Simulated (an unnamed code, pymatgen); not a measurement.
**An unknown phase: cell and symmetry from its lines**

The list is the powder pattern of one crystalline phase, taken with neutrons of λ = 2.41 Å. It contains Sn, Nb and Se. Its calculated density is 4.54 g/cm³.

Simulated with pymatgen: kinematic powder neutron diffraction, constant wavelength, bound coherent scattering lengths of natural elements, Lorentz factor 1/(sin² θ cos θ), nuclear scattering alone; no thermal factor. Listed are all lines between 10° and 115°.

2θ in degrees (relative intensity): 21.233 (6.6), 30.204 (0.6), 37.217 (91), 43.242 (0.4), 48.655 (2.8), 53.651 (14), 62.810 (100), 67.104 (9.1), 71.266 (0.5), 75.327 (71), 79.315 (0.1), 83.250 (16), 87.154 (12), 94.940 (26), 98.858 (11), 102.819 (25), 106.843 (53), 110.955 (1.4)

Q: What are the crystal system, the lattice parameters and the possible space groups?

Take 1/d² = (2 sin θ/λ)² for each line. The values are whole multiples N of one number, 0.023375 Å⁻², so the metric is cubic with N = h² + k² + l².

| 2θ (°) | 1/d² (Å⁻²) | N | hkl | a = d√N (Å) |
| --- | --- | --- | --- | --- |
| 21.233 | 0.02338 | 1 | 100 | 6.5406 |
| 30.204 | 0.04675 | 2 | 110 | 6.5408 |
| 37.217 | 0.07013 | 3 | 111 | 6.5407 |
| 43.242 | 0.09350 | 4 | 200 | 6.5406 |
| 48.655 | 0.11687 | 5 | 210 | 6.5407 |
| 53.651 | 0.14025 | 6 | 211 | 6.5407 |
| 62.810 | 0.18700 | 8 | 220 | 6.5407 |
| 67.104 | 0.21038 | 9 | 300, 221 | 6.5407 |
| 71.266 | 0.23375 | 10 | 310 | 6.5407 |
| 75.327 | 0.25712 | 11 | 311 | 6.5407 |
| 79.315 | 0.28050 | 12 | 222 | 6.5407 |
| 83.250 | 0.30387 | 13 | 320 | 6.5407 |
| 87.154 | 0.32725 | 14 | 321 | 6.5407 |
| 94.940 | 0.37400 | 16 | 400 | 6.5407 |
| 98.858 | 0.39737 | 17 | 322, 410 | 6.5407 |
| 102.819 | 0.42075 | 18 | 411, 330 | 6.5407 |
| 106.843 | 0.44412 | 19 | 331 | 6.5407 |
| 110.955 | 0.46750 | 20 | 420 | 6.5407 |

Cell: a = 6.5407 Å; volume 279.8 Å³.

In the true structure no condition holds for general hkl: the lattice is primitive. The space group sets no further condition on zones or rows. Absences alone leave P23, Pm-3, P432, P-43m and Pm-3m; intensities must choose among them.

The cell's mass is ρV/1.6605 = 765 u, which 1 × NbSn3Se4 (764.88 u each) matches.

Structure used (NbSn3Se4, P-43m (no. 215)):

```
site  atom       x       y       z
  3c    Sn       0     1/2     1/2
  1a    Nb       0       0       0
  4e    Se  0.2177  0.2177  0.2177
```

The structure is made up (other elements in a known structure type) and was relaxed with DFT (PBE) in that symmetry; it need not be stable.

What the underlying runs cost (NbSn3Se4), all on 4 threads of Arm Neoverse V1, shared host:

| program | run | level | atoms | k-mesh | cutoff | wall time |
| --- | --- | --- | --- | --- | --- | --- |
| pymatgen | neutron powder pattern | – | – | – | – | 1.6 s |
| unnamed code | cell relaxation | PBE | 8 | 4×4×4 | 420 eV | 31 s |

[Logs are printed without paths, hosts, clocks, repeated set-up lines and the standing remarks that a program may print on its own settings, such as how far it seeks lower states.]

[A formula made up here can match a known compound.]
